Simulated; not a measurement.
## Simulated STM of Al(100)-c(2x2)-Cu surface alloy

Aim: Tersoff-Hamann images and vacuum spectra of Al(100)-c(2x2)-Cu surface alloy.

Calculated with an electronic-structure code; plane-wave DFT, LDA, built-in PAW, in the first sound run; inputs show where later runs differ.

## 1. The starting structure

The cell holds 8 atoms: 7 Al and 1 Cu. Its edges and angles: a = 4.050 Å, b = 4.050 Å, c = 23.551 Å, α = 90.0°, β = 90.0°, γ = 90.0°. Vacuum lies along c.

## 2. Relaxing the slab

The structure is relaxed first, because levels and dipoles at a surface follow the positions of the outer atoms.

The input, input.yaml:

```yaml
crystal:
  lattice:
    - [4.05, 0.0, 0.0]
    - [0.0, 4.05, 0.0]
    - [0.0, 0.0, 23.551]
  atoms:
    - { symbol: Al, position: [0.0, 0.5, 0.3609188569] }
    - { symbol: Al, position: [0.5, 0.0, 0.3609188569] }
    - { symbol: Al, position: [0.0, 0.0, 0.446902467] }
    - { symbol: Al, position: [0.5, 0.5, 0.446902467] }
    - { symbol: Al, position: [0.0, 0.5, 0.532886077] }
    - { symbol: Al, position: [0.5, 0.0, 0.532886077] }
    - { symbol: Al, position: [0.0, 0.0, 0.6188696871] }
    - { symbol: Cu, position: [0.5, 0.5, 0.6390811431] }
kpoints:
  mp_grid: { grid: [7, 7, 1] }
hamiltonian:
  xc: lda
scf:
  occupations: { method: fermi_dirac, width: 0.1 }
  convergence: { dr2_threshold: 1.0e-08 }
efield:
  axis: 3
  dipole_correction: true
  ramp_position: 0.97
  ramp_width: 0.06
relax:
  f_tol: 0.015
  max_steps: 90
  constraints: [{ sites: [0, 1, 2, 3] }]
output:
  write_potential: true
  write_density: true
  volumetric_format: npy
```

Launch:

```bash
dft run input.yaml --threads 2 --pin off --max-ram 3072MiB --backend cpu --events-out ev --progress --plain --runs-dir out
```

Numbers of over 12 decimals in the logs are rounded to 6 here.

Log:

```text
Engine: dft, aarch64-unknown-linux-gnu
Pseudopotentials: kind: paw
Pseudopotential: Al, paw, valence charge 3, recommended cutoff 420 eV (normal), Al.paw
Pseudopotential: Cu, paw, valence charge 19, recommended cutoff 420 eV (normal), Cu.paw
Functional definition: SPW92
  exchange = slater_x
  correlation = pw_c
Crystal: 8 atoms, lattice volume = 386.295 Å³
Basis set: ecut = 420 eV, 7575 PW (Γ)
Bands: 28, of which v1, the nominal top of the filled ones, is band 20 counted from 1 (19 counted from 0)
Symmetry: 8 space group operations
Space group: P4mm (ITA 99), of the structure as read, at distance tolerance 7.3e-5 Å
k-points: 10 of 49
Non-local potential: Al, projectors of the file, l = 0: 2, l = 1: 2, l = 2: 1
Non-local potential: Cu, projectors of the file, l = 0: 3, l = 1: 2, l = 2: 3, l = 3: 1
PAW form: soft (Blöchl's): semilocal exchange-correlation on the pseudo side does not see the compensation charge
PAW frozen core: Al, regenerated for the run's functional, and the local potential with it (the file was generated under x = pbe(κ = 0.804, μ = 0.219515), c = pbe(β = 0.066725))
PAW frozen core: Cu, regenerated for the run's functional, and the local potential with it (the file was generated under x = pbe(κ = 0.804, μ = 0.219515), c = pbe(β = 0.066725))
PAW one-centre angular grid: Al, 110 points (default); XC on 64 Gauss nodes
PAW one-centre angular grid: Cu, 590 points (default); XC on 64 Gauss nodes
Initial density: superposition of atomic densities (neutral atoms: chi_scale 0, normalization atom), corrected by the library's trained network
Initial wavefunctions: pseudopotential atomic-orbital guess
Functional: x = slater, c = lda
SCF iter   1: F=—  HF=-10142.401274 eV  |F-HF|=—  |Δ(HF+E_count)|=         —  Δρ=4.90e-3  dr2=1.16e-1  ethr=1.77e-3  p=-0.037 e·Å  D=-1.75e-2 V/Å  ΔV_dip=0.41 eV  dr2_dipole=2.21e-2  V_vac-E_F(+/−)=4.70/4.29 eV  ⟨swp⟩=10.2  Hψ=1735  notcnv=0
efield: sawtooth ramp at fractional position 0.9700 (set: `efield.ramp_position`, or a place that a band, a saddle search or an elastic batch's reference lends), width 0.0600; the density the first Hamiltonian is built on has a dipole p = -0.037 e·Å; the dipole correction subtracts the counter field D = -1.75e-2 V/Å, which shifts the + side's vacuum level by +0.41 eV against the − side's; the planar-averaged density in the ramp window peaks in size at 1.8e-5 e/Å³
preconditioner: auto → LDOS  [metal: Δε(μ)=0.110 eV  Ē_g=5.412 eV  σ=0.100 eV  W_gap=0.25  n_scr=42 (ndim 8)  ℏωp=10.7 eV  f_vac=0.541  D(μ)=3.36/eV (n_scr^D=8)  β→1.0]
SCF iter   2: F=—  HF=-10142.430910 eV  |F-HF|=—  |Δ(HF+E_count)|=   2.96e-2  Δρ=9.08e-3  dr2=1.89e-1  ethr=2.89e-4  p=-0.032 e·Å  D=-1.51e-2 V/Å  ΔV_dip=0.36 eV  dr2_dipole=1.50e-3  V_vac-E_F(+/−)=4.82/4.47 eV  ⟨swp⟩=2.2  Hψ=640  notcnv=0
SCF iter   3: F=—  HF=-10142.390296 eV  |F-HF|=—  |Δ(HF+E_count)|=   4.06e-2  Δρ=1.09e-3  dr2=3.80e-3  ethr=2.89e-4  p=-0.030 e·Å  D=-1.39e-2 V/Å  ΔV_dip=0.33 eV  dr2_dipole=1.50e-4  V_vac-E_F(+/−)=4.78/4.45 eV  ⟨swp⟩=2.0  Hψ=452  notcnv=0
SCF iter   4: F=—  HF=-10142.389753 eV  |F-HF|=—  |Δ(HF+E_count)|=   5.43e-4  Δρ=4.46e-4  dr2=1.29e-3  ethr=9.49e-6  p=-0.028 e·Å  D=-1.31e-2 V/Å  ΔV_dip=0.31 eV  dr2_dipole=2.29e-4  V_vac-E_F(+/−)=4.77/4.47 eV  ⟨swp⟩=2.2  Hψ=567  notcnv=0
SCF iter   5: F=—  HF=-10142.389724 eV  |F-HF|=—  |Δ(HF+E_count)|=   2.90e-5  Δρ=2.68e-4  dr2=3.10e-4  ethr=3.23e-6  p=-0.028 e·Å  D=-1.31e-2 V/Å  ΔV_dip=0.31 eV  dr2_dipole=3.37e-5  V_vac-E_F(+/−)=4.78/4.47 eV  ⟨swp⟩=1.0  Hψ=280  notcnv=0
SCF iter   6: F=—  HF=-10142.389704 eV  |F-HF|=—  |Δ(HF+E_count)|=   1.94e-5  Δρ=1.72e-5  dr2=1.03e-6  ethr=7.74e-7  p=-0.028 e·Å  D=-1.32e-2 V/Å  ΔV_dip=0.31 eV  dr2_dipole=1.90e-8  V_vac-E_F(+/−)=4.78/4.47 eV  ⟨swp⟩=2.0  Hψ=341  notcnv=0
SCF iter   7: F=—  HF=-10142.389766 eV  |F-HF|=—  |Δ(HF+E_count)|=   6.17e-5  Δρ=4.03e-6  dr2=7.92e-8  ethr=2.56e-9  p=-0.028 e·Å  D=-1.33e-2 V/Å  ΔV_dip=0.31 eV  dr2_dipole=2.43e-10  V_vac-E_F(+/−)=4.78/4.47 eV  ⟨swp⟩=3.3  Hψ=597  notcnv=0
SCF iter   8: F=-10142.389766 eV  HF=-10142.389766 eV  |F-HF|=2.92e-8  |Δ(HF+E_count)|=   1.90e-7  Δρ=1.16e-6  dr2=5.78e-9  ethr=2.50e-11  p=-0.028 e·Å  D=-1.33e-2 V/Å  ΔV_dip=0.31 eV  dr2_dipole=4.59e-10  V_vac-E_F(+/−)=4.78/4.47 eV  ⟨swp⟩=10.2  Hψ=1922  notcnv=0
SCF 1 converged in 8 iterations: F = -10142.389766 eV  dr2 = 5.78e-9
  greatest PAW one-centre occupation: 1.000 electrons in one spin orbital (limit 2), on the Cu atom at site 7 (counted from 0), in its partial waves of l = 0
relax step   1: F+E_penalty+E_count = -10142.38976608 eV  Δ(F+E_penalty+E_count) = +0.000e0 eV  max|allowed force component| = 1.268e0 eV/Å  Δτ_max = 0.0000 Å  (8 SCF iters, accepted)
Initial density: handed on by an earlier stage of this run
Initial wavefunctions: those handed on with the density
iter 1 solved again at ethr=1.05e-3 eV; its pass at ethr=3.10e-3 eV (dr2=4.21e-1 eV) is discarded
SCF iter   1: F=—  HF=-10142.764425 eV  |F-HF|=—  |Δ(HF+E_count)|=         —  Δρ=1.28e-2  dr2=4.06e-1  ethr=1.05e-3  p=-0.028 e·Å  D=-1.33e-2 V/Å  ΔV_dip=0.31 eV  dr2_dipole=1.20e-2  V_vac-E_F(+/−)=4.76/4.45 eV  ⟨swp⟩=1.0  Hψ=1238  notcnv=0
efield: sawtooth ramp at fractional position 0.9700 (set: `efield.ramp_position`, or a place that a band, a saddle search or an elastic batch's reference lends), width 0.0600; the density the first Hamiltonian is built on has a dipole p = -0.028 e·Å; the dipole correction subtracts the counter field D = -1.33e-2 V/Å, which shifts the + side's vacuum level by +0.31 eV against the − side's; the planar-averaged density in the ramp window peaks in size at 2.5e-6 e/Å³
preconditioner: auto → LDOS  [metal: Δε(μ)=0.155 eV  Ē_g=5.422 eV  σ=0.100 eV  W_gap=0.37  n_scr=42 (ndim 8)  ℏωp=10.7 eV  f_vac=0.542  D(μ)=3.34/eV (n_scr^D=8)  β→1.0]
SCF iter   2: F=—  HF=-10142.859680 eV  |F-HF|=—  |Δ(HF+E_count)|=   9.53e-2  Δρ=1.87e-2  dr2=7.57e-1  ethr=1.01e-3  p=-0.041 e·Å  D=-1.90e-2 V/Å  ΔV_dip=0.45 eV  dr2_dipole=5.34e-3  V_vac-E_F(+/−)=4.90/4.46 eV  ⟨swp⟩=2.1  Hψ=561  notcnv=0  recentre
SCF iter   3: F=—  HF=-10142.703784 eV  |F-HF|=—  |Δ(HF+E_count)|=   1.56e-1  Δρ=5.90e-3  dr2=9.35e-2  ethr=1.01e-3  p=-0.027 e·Å  D=-1.26e-2 V/Å  ΔV_dip=0.30 eV  dr2_dipole=4.63e-3  V_vac-E_F(+/−)=4.76/4.46 eV  ⟨swp⟩=2.0  Hψ=639  notcnv=0
SCF iter   4: F=—  HF=-10142.688991 eV  |F-HF|=—  |Δ(HF+E_count)|=   1.48e-2  Δρ=7.11e-4  dr2=1.21e-3  ethr=2.34e-4  p=-0.026 e·Å  D=-1.22e-2 V/Å  ΔV_dip=0.29 eV  dr2_dipole=2.75e-5  V_vac-E_F(+/−)=4.76/4.47 eV  ⟨swp⟩=2.1  Hψ=465  notcnv=0
[...]
SCF iter  10: F=-10142.964226 eV  HF=-10142.964226 eV  |F-HF|=3.57e-10  |Δ(HF+E_count)|=  6.93e-10  Δρ=3.67e-7  dr2=5.46e-10  ethr=2.50e-11  p=-0.020 e·Å  D=-9.22e-3 V/Å  ΔV_dip=0.22 eV  dr2_dipole=1.81e-11  V_vac-E_F(+/−)=4.69/4.48 eV  ⟨swp⟩=7.3  Hψ=1735  notcnv=0
SCF 3 converged in 10 iterations: F = -10142.964226 eV  dr2 = 5.46e-10
relax step   3: F+E_penalty+E_count = -10142.96422578 eV  Δ(F+E_penalty+E_count) = -2.749e-1 eV  max|allowed force component| = 1.168e0 eV/Å  Δτ_max = 0.1940 Å  (10 SCF iters, accepted)
[...]
relax step   4: F+E_penalty+E_count = -10143.18151595 eV  Δ(F+E_penalty+E_count) = -2.173e-1 eV  max|allowed force component| = 8.659e-1 eV/Å  Δτ_max = 0.1950 Å  (10 SCF iters, accepted)
[...]
relax step   5: F+E_penalty+E_count = -10143.29728613 eV  Δ(F+E_penalty+E_count) = -1.158e-1 eV  max|allowed force component| = 6.190e-1 eV/Å  Δτ_max = 0.2000 Å  (8 SCF iters, accepted)
[...]
relax step   6: F+E_penalty+E_count = -10143.36089539 eV  Δ(F+E_penalty+E_count) = -6.361e-2 eV  max|allowed force component| = 1.080e-1 eV/Å  Δτ_max = 0.1966 Å  (9 SCF iters, accepted)
SCF iter   1: F=—  HF=-10143.366038 eV  |F-HF|=—  |Δ(HF+E_count)|=         —  Δρ=1.19e-3  dr2=1.10e-2  ethr=1.06e-3  p=-0.003 e·Å  D=-1.61e-3 V/Å  ΔV_dip=0.04 eV  dr2_dipole=1.37e-3  V_vac-E_F(+/−)=4.56/4.52 eV  ⟨swp⟩=2.9  Hψ=653  notcnv=0
efield: sawtooth ramp at fractional position 0.9700 (set: `efield.ramp_position`, or a place that a band, a saddle search or an elastic batch's reference lends), width 0.0600; the density the first Hamiltonian is built on has a dipole p = -0.003 e·Å; the dipole correction subtracts the counter field D = -1.61e-3 V/Å, which shifts the + side's vacuum level by +0.04 eV against the − side's; the planar-averaged density in the ramp window peaks in size at 3.5e-6 e/Å³
preconditioner: auto → LDOS  [metal: Δε(μ)=0.118 eV  Ē_g=5.975 eV  σ=0.100 eV  W_gap=0.28  n_scr=42 (ndim 8)  ℏωp=10.7 eV  f_vac=0.557  D(μ)=3.22/eV (n_scr^D=8)  β→1.0]
SCF iter   2: F=—  HF=-10143.364185 eV  |F-HF|=—  |Δ(HF+E_count)|=   1.85e-3  Δρ=7.85e-4  dr2=2.15e-3  ethr=2.76e-5  p=-0.003 e·Å  D=-1.55e-3 V/Å  ΔV_dip=0.04 eV  dr2_dipole=1.74e-5  V_vac-E_F(+/−)=4.57/4.53 eV  ⟨swp⟩=2.7  Hψ=594  notcnv=0
SCF iter   3: F=—  HF=-10143.364294 eV  |F-HF|=—  |Δ(HF+E_count)|=   1.10e-4  Δρ=1.02e-3  dr2=2.51e-3  ethr=5.36e-6  p=-0.003 e·Å  D=-1.26e-3 V/Å  ΔV_dip=0.03 eV  dr2_dipole=7.76e-6  V_vac-E_F(+/−)=4.55/4.52 eV  ⟨swp⟩=2.0  Hψ=472  notcnv=0
SCF iter   4: F=—  HF=-10143.363856 eV  |F-HF|=—  |Δ(HF+E_count)|=   4.39e-4  Δρ=1.91e-4  dr2=1.39e-4  ethr=5.36e-6  p=-0.003 e·Å  D=-1.35e-3 V/Å  ΔV_dip=0.03 eV  dr2_dipole=4.11e-6  V_vac-E_F(+/−)=4.56/4.52 eV  ⟨swp⟩=2.1  Hψ=362  notcnv=0
SCF iter   5: F=—  HF=-10143.363828 eV  |F-HF|=—  |Δ(HF+E_count)|=   2.79e-5  Δρ=5.49e-5  dr2=1.21e-5  ethr=3.48e-7  p=-0.003 e·Å  D=-1.46e-3 V/Å  ΔV_dip=0.03 eV  dr2_dipole=6.10e-7  V_vac-E_F(+/−)=4.56/4.53 eV  ⟨swp⟩=2.2  Hψ=421  notcnv=0
SCF iter   6: F=—  HF=-10143.363829 eV  |F-HF|=—  |Δ(HF+E_count)|=   1.26e-6  Δρ=7.26e-6  dr2=3.14e-7  ethr=3.02e-8  p=-0.003 e·Å  D=-1.52e-3 V/Å  ΔV_dip=0.04 eV  dr2_dipole=4.75e-8  V_vac-E_F(+/−)=4.56/4.53 eV  ⟨swp⟩=2.2  Hψ=484  notcnv=0
SCF iter   7: F=—  HF=-10143.363875 eV  |F-HF|=—  |Δ(HF+E_count)|=   4.56e-5  Δρ=1.13e-6  dr2=7.29e-9  ethr=2.50e-11  p=-0.003 e·Å  D=-1.54e-3 V/Å  ΔV_dip=0.04 eV  dr2_dipole=1.56e-13  V_vac-E_F(+/−)=4.56/4.53 eV  ⟨swp⟩=9.0  Hψ=2232  notcnv=0
SCF iter   8: F=-10143.363875 eV  HF=-10143.363875 eV  |F-HF|=1.79e-9  |Δ(HF+E_count)|=   1.95e-8  Δρ=8.44e-7  dr2=2.77e-9  ethr=1.82e-11  p=-0.003 e·Å  D=-1.55e-3 V/Å  ΔV_dip=0.04 eV  dr2_dipole=2.11e-11  V_vac-E_F(+/−)=4.56/4.53 eV  ⟨swp⟩=7.0  Hψ=1799  notcnv=0
SCF 7 converged in 8 iterations: F = -10143.363875 eV  dr2 = 2.77e-9
relax step   7: F+E_penalty+E_count = -10143.36387466 eV  Δ(F+E_penalty+E_count) = -2.979e-3 eV  max|allowed force component| = 8.876e-3 eV/Å  Δτ_max = 0.0302 Å  (8 SCF iters, accepted)
NSCF: frozen V_eff on 10 k-points
the band table was solved once a step of the walk had ended and its energy, with any forces and stress, was formed, with the checks that follow a solve (1553 applications of the Hamiltonian). They found nothing against the state; the energy, forces and stress were not computed again (output.eigenvalues in the input reference)
WARN: The output density's exchange-correlation potential varies sharply where the density is thin. Do not read a vacuum level from v_tot or v_xc, or from such a field of the output density. On a cell that repeats whose density bears no net charge and no dipole along the vacuum's axis use v_es (v_loc + v_h of the components); under efield.dipole_correction with no amplitude use v_es + v_field, which holds any externa [...]
SCF converged after 8 iterations
Free energy (F): -10143.363875 eV
Harris-Foulkes:  -10143.363875 eV  (|F-HF|=1.79e-9)
Internal energy: -10143.257002 eV  (E = F + TS)
E sigma→0 (E₀):  -10143.310438 eV
Entropy (-TS):   -0.106872 eV (-13.359 meV/atom)
Fermi energy:    -0.154933 eV
Dipole field:    D = -0.001543 V/Å  (p = -0.003293 e·Å, saw-weighted, corrected)
Work function:   Φ+ = 4.5622 eV   Φ− = 4.5258 eV
Levels:          The Fermi level and band energies are counted from a zero that moves with the ramp; work functions are not
--- Per-component energies (eV) ---
  E_band       = -776.312784
  E_kinetic    = 451.791394
  E_local      = -23227.764511  (includes V_loc(G=0)·N_el)
  E_nonlocal   = 471.744979
  E_hartree    = 11160.531831
  E_xc         = -358.489126
  E_vxc        = -312.873308  (∫ρ·V_xc dr)
  E_paw        = -4695.861568  (= ΣΔE_a)
  E_vpaw       = -480.327180  (= ΣTr[D̂ρ^β])
  E_aug_tail   = 0.000183  (compensation charges beyond the density's cutoff)
  E_efield     = 0.000003  (sawtooth field / dipole correction)
  E_vefield    = 0.044793  (∫n·V_field dr)
  E_ewald      = 6053.950137
  E_core_change = 0.839676  (= ΣΔE_core)
  E_smearing   = -0.106872  (= −TS)
  E_closure    = 0.000000  (closes the sum)
  Σ components = -10143.363875   (vs F -10143.363875, Δ=0.00e0)
--- Forces (eV/Å), atoms counted from 1 ---
  atom   1  Al     0.00000000     0.00000000    -0.03729570
  atom   2  Al     0.00000000     0.00000000    -0.03729570
  atom   3  Al    -0.00000000     0.00000000     0.10215582
  atom   4  Al    -0.00000000     0.00000000    -0.01904464
  atom   5  Al     0.00000000     0.00000000    -0.00887583
  atom   6  Al     0.00000000     0.00000000    -0.00887583
  atom   7  Al     0.00000000     0.00000000     0.00439650
  atom   8  Cu     0.00000000     0.00000000     0.00465013
  max |Σ_I F_I| component: 1.85e-4 eV/Å
--- Band table (eV; the first three rows and the last of 10) ---
  k-point 0: bands = [... 16 lower, -1.1278, -1.1051, -1.0176, -1.0176, 0.4322, 0.9440, 1.1964, 1.1964, ... 4 higher]
  k-point 1: bands = [... 16 lower, -1.2854, -0.9151, -0.8230, -0.3348, 0.6324, 1.0603, 1.3869, 2.0259, ... 4 higher]
  k-point 2: bands = [... 16 lower, -1.6979, -0.7229, -0.4006, -0.2659, 0.6388, 1.3164, 1.7694, 1.9487, ... 4 higher]
  k-point 9: bands = [... 16 lower, -3.0798, -2.7819, -2.3945, -1.8576, -0.9478, -0.4806, 0.5049, 0.5788, ... 4 higher]
--- Relaxed structure (7 steps of the walk, 7 accepted, 0 SCFs on fresh bases) ---
  F+E_penalty+E_count = -10143.36387466 eV   max|allowed force component| = 8.876e-3 eV/Å
  atoms:
    - { symbol: Al, position: [0.0, 0.5, 0.360919] }
    - { symbol: Al, position: [0.5, 0.0, 0.360919] }
    - { symbol: Al, position: [0.0, 0.0, 0.446902467] }
    - { symbol: Al, position: [0.5, 0.5, 0.446902467] }
    - { symbol: Al, position: [0, 0.5, 0.533775] }
    - { symbol: Al, position: [0.5, 0.0, 0.533775] }
    - { symbol: Al, position: [0, 0.0, 0.616137] }
    - { symbol: Cu, position: [0.5, 0.5, 0.596564] }
```

Wall time 74 s (2 threads of Arm Neoverse N1, shared host); peak memory 0.49 GiB.

Step by step:

```
step  energy less that of the first step (eV)  largest force component (eV/Å)
   1                                   0.0000                          1.2675
   2                                  -0.2995                          1.2744
   3                                  -0.5745                          1.1681
   4                                  -0.7918                          0.8659
   5                                  -0.9075                          0.6190
   6                                  -0.9711                          0.1080
   7                                  -0.9741                          0.0089
```

Forces are held to the 8 operations that the run works with; a distortion that breaks them can't arise in this run.

The atoms that moved most (Å):

```
atom     dx     dy      dz  length
 Cu8  0.000  0.000  -1.001   1.001
 Al7  0.000  0.000  -0.064   0.064
 Al5  0.000  0.000   0.021   0.021
 Al6  0.000  0.000   0.021   0.021
```

Numbers from this step:

```
energy at zero smearing        : -10143.3104 eV
work function, upper face      : 4.562 eV
work function, lower face      : 4.526 eV
dipole along the normal        : -0.003293 e·Å
step between the vacuum levels : 0.03634 eV
```

The relaxation took 7 steps and lowered the energy by 0.97 eV; the largest force on the free atoms ends at 0.0089 eV/Å.

The work function of the upper face is 4.56 eV.

[end of part 1 of 3]

[Logs are printed without paths, hosts, clocks, repeated set-up lines and the standing remarks that a program may print on its own settings, such as how far it seeks lower states.]

[Hosts, paths, dates, database ids (printed as entryN), source tags and the programs' standing remarks are cut or masked in the printed files.]
